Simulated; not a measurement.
**Moving the knobs of a GW run on BN (honeycomb monolayer)**

A base run on BN (honeycomb monolayer), then changed inputs.

Calculated with an electronic-structure code; G0W0 on PBE, plane waves, PAW; PAW set soft_1.

### Step 1. Set-up

The cell holds 2 atoms: 1 B and 1 N. Its edges and angles: a = 2.511 Å, b = 2.511 Å, c = 23.200 Å, α = 90.0°, β = 90.0°, γ = 120.0°. Vacuum lies along c.

The structure was relaxed with PBE. The runs that relaxed it are not among those shown. The Coulomb interaction is cut off across the vacuum.

### Step 2. The base run: 6×6×1 mesh, 154 empty bands, screening to 66 eV, PAW set soft_1 files

G0W0 replaces the xc potential by the self-energy, built once from these orbitals. Only a window of levels is corrected, while the sums run over the empty bands that the input names. This step takes PAW set soft_1 files.

Input file input.yaml:

```yaml
crystal:
  lattice:
    - [2.5113596671, 0.0, 0.0]
    - [-1.2556798335, 2.1749012698, 0.0]
    - [0.0, 0.0, 23.2]
  atoms:
    - { symbol: B, position: [0.3333333333, 0.6666666667, 0.4999996742] }
    - { symbol: "N", position: [0.6666666667, 0.3333333333, 0.5000003258] }
  periodic: [true, true, false]
kpoints:
  mp_grid: { grid: [6, 6, 1] }
hamiltonian:
  xc: pbe
  pseudopotentials: { kind: paw, paw: { folder: soft_1 } }
scf:
  occupations: { method: fixed }
gw:
  n_empty_bands: 154
  ecut_chi: 66.0
  qp_bands: [v2, c2]
  qp_kpoints: band_edges
  screening: { model: contour_deformation }
```

Command:

```
$ dft run input.yaml --threads 3 --pin off --max-ram 92160MiB --backend cuda --events-out ev --progress --plain --runs-dir out --devices 1 --max-vram 13GiB
```

Numbers of over 12 decimals in the logs are rounded to 6 here.

Output:

```text
Warning: the atoms were moved onto the symmetric positions of the space group found under crystal.symmetry.tolerance 1.0e-5 (fractional; no operation is sought that the atoms, as they stand in a round, miss by more than twice it, and no atom is moved by as much as it), and the run uses the moved positions. Before a round's move an operation carried an atom to 1.51e-5 Å from where it should land, the largest such dist [...]
GPUs: using 1 of 1 available (devices: 1).
Engine: dft, x86_64-unknown-linux-gnu
Pseudopotentials: kind: paw
Pseudopotential: B, paw, valence charge 3, recommended cutoff 420 eV (normal), soft_1/B.paw
Pseudopotential: N, paw, valence charge 5, recommended cutoff 420 eV (normal), soft_1/N.paw
Functional definition: PBE
  parameter kappa = 0.804
  parameter beta = 0.066725
  exchange = pbe_x(kappa = kappa, mu = beta*pi^2/3)
  correlation = pbe_c(beta = beta)
device memory: the entry about to start is reckoned to put 0.9 GiB on a device that reports 54.2 GiB free (of which the cap on the GPU budget leaves the run 13.0 GiB)
GPU FFT provider: cuFFT
GPU libraries: cuBLAS 13.8.2, cuFFT 12.4.0, cuSOLVER 12.3.4
Crystal: 2 atoms, lattice volume = 126.717 Å³
Basis set: ecut = 420 eV, 2471 PW (Γ)
Bands: 8, of which v1, the nominal top of the filled ones, is band 4 counted from 1 (3 counted from 0)
Symmetry: 12 space group operations
Space group: P-6m2 (ITA 187), of the structure as read, at distance tolerance 5.0e-5 Å
k-points: 7 of 36 (time reversal used)
Non-local potential: B, projectors of the file, l = 0: 2, l = 1: 2, l = 2: 1
Non-local potential: N, projectors of the file, l = 0: 2, l = 1: 2, l = 2: 1
PAW form: soft (Blöchl's): semilocal exchange-correlation on the pseudo side does not see the compensation charge
PAW one-centre angular grid: B, 110 points (default); XC on 64 Gauss nodes
PAW one-centre angular grid: N, 110 points (default); XC on 64 Gauss nodes
Initial density: superposition of atomic densities (neutral atoms: chi_scale 0, normalization atom)
Initial wavefunctions: pseudopotential atomic-orbital guess
GPU buffer pool allocated for 51840 grid points (all kernels)
GPU transforms: local potential and band sums: pruned to the plane-wave sphere, on 18×18×160
Functional: x = pbe(κ = 0.804, μ = 0.219515), c = pbe(β = 0.066725)
SCF iter   1: F=—  HF=-544.276581 eV  |F-HF|=—  |Δ(HF+E_count)|=         —  Δρ=6.29e-2  dr2=5.18e0  ethr=3.10e-3  ⟨swp⟩=6.7  Hψ=468  notcnv=0  defer=14
preconditioner: auto → none  [insulator: Δε(μ)=6.509 eV  Ē_g=19.172 eV  n_scr=12 (ndim 8)  ℏωp=9.3 eV  f_vac=0.793  ε∞_Penn≈1.2]
SCF iter   2: F=—  HF=-542.621059 eV  |F-HF|=—  |Δ(HF+E_count)|=    1.66e0  Δρ=3.04e-2  dr2=6.55e-1  ethr=3.10e-3  ⟨swp⟩=3.9  Hψ=210  notcnv=0  defer=12
[...]
E_local      = -5806.761252  (includes V_loc(G=0)·N_el)
  E_nonlocal   = 43.031179
  E_hartree    = 2808.170041
  E_xc         = -91.793599
  E_vxc        = -113.180981  (∫ρ·V_xc dr)
  E_paw        = -206.973161  (= ΣΔE_a)
  E_vpaw       = -23.716147  (= ΣTr[D̂ρ^β])
  E_aug_tail   = 0.000914  (compensation charges beyond the density's cutoff)
  E_ewald      = 2531.061902
  E_smearing   = -0.000000  (= −TS)
  E_closure    = -0.000000  (closes the sum)
  Σ components = -542.434036   (vs F -542.434036, Δ=0.00e0)
--- Band table (eV; the first three rows and the last of 7) ---
  k-point 0: bands = ["-23.4337", "-11.0220", "-7.1672", "-7.1672", "-1.1232 (-1.1234°)", "-0.2275 (-0.2420°)", "0.4817", "0.7700"]
  k-point 1: bands = ["-22.9103", "-10.3170", "-9.1297", "-8.0473", "-0.2338 (-0.2340°)", "0.6072 (0.5964°)", "1.3651", "1.6156"]
  k-point 2: bands = ["-21.5057", "-12.6745", "-9.3939", "-8.3867", "1.1992", "2.2176 (2.2176°)", "3.4739", "3.9174"]
  k-point 6: bands = ["-19.8026", "-13.6788", "-12.9717", "-5.8184", "-1.1546", "6.5330", "7.4728", "8.7624"]
  ° read free of the cell's end (the report's vacuum.weakly_bound_levels)
--- G₀W₀: contour deformation, 5 samples at zero and on the imaginary axis and 2 off it, 36 q-points, 154 empty bands' worth ---
  eigenvalues of the whole cell's RPA ε∞ on this k-mesh (on a slab, of 1 + 4πα/V) = 1.0827, 1.5209, 1.5209; static W/v taken at q = 0 is 0.770816
  gw.qp_kpoints: band_edges: 6 of 7 stored k-points solved, in 2 passes; an edge of the gap read off the rows below is read off those points alone
    valence top: of the k-points left out ik 4 came nearest to being solved in a further pass, in band 4 (counted from 1, as in the quasiparticle table): it holds the edge there only if its correction is more favourable than any solved in that band by at least 3.166 eV; those differ by 0.371 eV
    conduction bottom: of the k-points left out ik 4 came nearest to being solved in a further pass, in band 6 (counted from 1, as in the quasiparticle table): it holds the edge there only if its correction is more favourable than any solved in that band by at least 2.626 eV; those differ by 1.467 eV
    ik  band        ε_KS         Σx   Σc(E_QP)       V_xc       Z   E_QP_lin       E_QP  E_QP is
     0     3     -7.1672   -23.6071     3.3992   -19.1581  0.7992    -8.2321    -8.2169  root
     0     4     -7.1672   -23.6071     3.3992   -19.1581  0.7992    -8.2321    -8.2169  root
     0     5     -1.1232    -1.4719    -1.7372    -3.8371  0.9033    -0.4917    -0.4951  root
     0     6     -0.2275    -0.5884    -0.8836    -1.7889  0.9402     0.0899     0.0893  root
     1     3     -9.1297   -23.5302     3.8323   -18.4412  0.7815   -10.4150   -10.3863  root
     1     4     -8.0473   -23.4146     3.5700   -18.7183  0.7925    -9.1928    -9.1735  root
     1     5     -0.2338    -1.4453    -1.7570    -3.8481  0.9012     0.4158     0.4120  root
     1     6      0.6072    -0.7916    -0.9798    -2.1584  0.9336     0.9952     0.9941  root
[...]
6     3    -12.9717   -23.9015     5.0671   -17.2967  0.7320   -14.5800   -14.5095  root
     6     4     -5.8184   -20.6114     2.4519   -17.1762  0.7942    -6.8147    -6.8017  root
     6     5     -1.1546    -6.0530    -3.8161   -11.4614  0.8159     0.4749     0.4377  root
     6     6      6.5330    -2.4724    -3.2409    -6.7903  0.8760     7.5203     7.6100  root
[key lines of the parts left out:]
SCF converged after 8 iterations
Free energy (F): -542.434036 eV
Fermi energy:    -5.818395 eV
```

It took 8.1 s on 1 × NVIDIA H100 80GB HBM3 (shared by 6 runs) with 3 threads of AMD EPYC 7R13 (Zen 3), shared host; peak memory 1.1 GiB; 7.9 s of CPU time.

This step gave:

| Item | Value |
| --- | --- |
| bands summed | 158 |
| plane waves in the screening matrix | 169 |
| q-points in the mesh | 36 |
| G0W0 gap on the mesh | 6.307 eV |
| k of the valence top | 0.3333, 0.3333, 0 |
| k of the conduction bottom | 0, 0, 0 |
| starting gap on the mesh | 4.664 eV |
| Z at the valence top | 0.7942 |
| Z at the conduction bottom | 0.9033 |
| least direct G0W0 gap on the computed points | 7.239 eV |

The gap on the mesh goes from 4.66 eV to 6.31 eV, a correction of +1.64 eV, though a band edge has moved to another state.

### Step 3. Variant: taller cell

The cell differs from the one that the last finished run ended in (c 23.200 → 35.200 Å).

input.yaml, the sections that differ from step 2:

```yaml
crystal:
  lattice:
    - [2.5113596671, 0.0, 0.0]
    - [-1.2556798335, 2.1749012698, 0.0]
    - [0.0, 0.0, 35.2]
  atoms:
    - { symbol: B, position: [0.3333333333, 0.6666666667, 0.4999997852] }
    - { symbol: "N", position: [0.6666666667, 0.3333333333, 0.5000002148] }
  periodic: [true, true, false]
gw:
  n_empty_bands: 234
  ecut_chi: 66.0
  qp_bands: [v2, c2]
  qp_kpoints: band_edges
  screening: { model: contour_deformation }
# kpoints, hamiltonian, scf: as in step 2
```

Output:

```text
[...]
GPUs: using 1 of 1 available (devices: 1).
[...]
GPU FFT provider: cuFFT
GPU libraries: cuBLAS 13.8.2, cuFFT 12.4.0, cuSOLVER 12.3.4
Crystal: 2 atoms, lattice volume = 192.261 Å³
Basis set: ecut = 420 eV, 3771 PW (Γ)
Bands: 8, of which v1, the nominal top of the filled ones, is band 4 counted from 1 (3 counted from 0)
[... 1 set-up line as in the run before ...]
[...]
k-points: 7 of 36 (time reversal used)
[...]
GPU buffer pool allocated for 77760 grid points (all kernels)
[...]
SCF iter   1: F=—  HF=-544.276680 eV  |F-HF|=—  |Δ(HF+E_count)|=         —  Δρ=5.11e-2  dr2=5.18e0  ethr=3.10e-3  ⟨swp⟩=6.7  Hψ=470  notcnv=0  defer=14
[...]
SCF iter   9: F=-542.434002 eV  HF=-542.434002 eV  |F-HF|=1.26e-8  |Δ(HF+E_count)|=   1.28e-7  Δρ=4.41e-6  dr2=2.42e-8  ethr=1.25e-9  ⟨swp⟩=12.0  Hψ=553  notcnv=0
SCF 1 converged in 9 iterations: F = -542.434002 eV  dr2 = 2.42e-8
[...]
NSCF: frozen V_eff on 7 k-points
[...]
G₀W₀ screening: q 1/7
[... further progress lines ...]
SCF converged after 9 iterations
Free energy (F): -542.434002 eV
[...]
Internal energy: -542.434002 eV  (E = F + TS)
E sigma→0 (E₀):  -542.434002 eV
Fermi energy:    -5.818719 eV
[...]
--- Band table (eV; the first three rows and the last of 7) ---
[...]
° read free of the cell's end (the report's vacuum.weakly_bound_levels)
[...]
bands read: the sum over 238 bands ends inside a degenerate multiplet in 1 slot, whose members it reads at an even weight; the widest, k=0: bands 238 to 239 (counted from 1) at 1/2 each
[...]
0     3     -7.1676   -23.6072     3.3976   -19.1583  0.7992    -8.2341    -8.2189  root
     0     4     -7.1676   -23.6072     3.3976   -19.1583  0.7992    -8.2341    -8.2189  root
     0     5     -1.1229    -1.4713    -1.7373    -3.8348  0.9033    -0.4934    -0.4968  root
     0     6     -0.2422    -0.5364    -0.8205    -1.6397  0.9439     0.0411     0.0406  root
     1     3     -9.1300   -23.5302     3.8312   -18.4411  0.7815   -10.4166   -10.3879  root
     1     4     -8.0477   -23.4146     3.5686   -18.7184  0.7926    -9.1946    -9.1753  root
     1     5     -0.2335    -1.4446    -1.7570    -3.8457  0.9012     0.4144     0.4106  root
     1     6      0.5964    -0.7391    -0.9266    -2.0230  0.9368     0.9544     0.9536  root
[...]
6     3    -12.9721   -23.9016     5.0677   -17.2968  0.7320   -14.5797   -14.5092  root
     6     4     -5.8187   -20.6115     2.4510   -17.1764  0.7942    -6.8158    -6.8028  root
     6     5     -1.1549    -6.0531    -3.8172   -11.4615  0.8159     0.4734     0.4363  root
     6     6      6.5329    -2.4725    -3.2428    -6.7905  0.8749     7.5156     7.6082  root
```

The job ended after 11 s (1 × NVIDIA H100 80GB HBM3 (shared by 6 runs) with 3 threads; peak memory 1.2 GiB).

The G0W0 gap on the mesh is 6.306 eV.

Against the base:

| setting | base | variant |
| --- | --- | --- |
| empty bands | 154 | 234 |
| cell height (Å) | 23.2 | 35.2 |

| quantity | variant | base |
| --- | --- | --- |
| starting gap on the mesh | 4.664 | 4.664 |
| G0W0 gap on the mesh | 6.306 | 6.307 |
| least direct G0W0 gap on the computed points | 7.239 | 7.239 |
| Z at the valence top | 0.794 | 0.794 |
| Z at the conduction bottom | 0.903 | 0.903 |

### Step 4. Summary of results

| Property | Result |
| --- | --- |
| base | 6.31 eV, 8.1 s |
| taller cell | 6.31 eV, 11 s |

In words: Taller cell: the gap moves by −0.0005 eV. The variant differs from the base in empty bands and cell height together, so the change can't be laid to one of them. All runs here use a coarse mesh and modest cutoffs; they test settings and are not final values. The mesh in the plane is coarse for a sheet; gap and any exciton binding can still move on denser ones.

[Paths, hosts, dates, memory and timing lines, banners, echoed tables and standing remarks are left out of the program output.]

[Logs are printed without paths, hosts, clocks, repeated set-up lines and the standing remarks that a program may print on its own settings, such as how far it seeks lower states.]

[Runs of the session that timed out or met a known fault of the program may be left out.]

[Cells called generated may have been cut or substituted from an entry of the Crystallography Open Database or the Materials Project.]

[Hosts, paths, dates, database ids (printed as entryN), source tags and the programs' standing remarks are cut or masked in the printed files.]
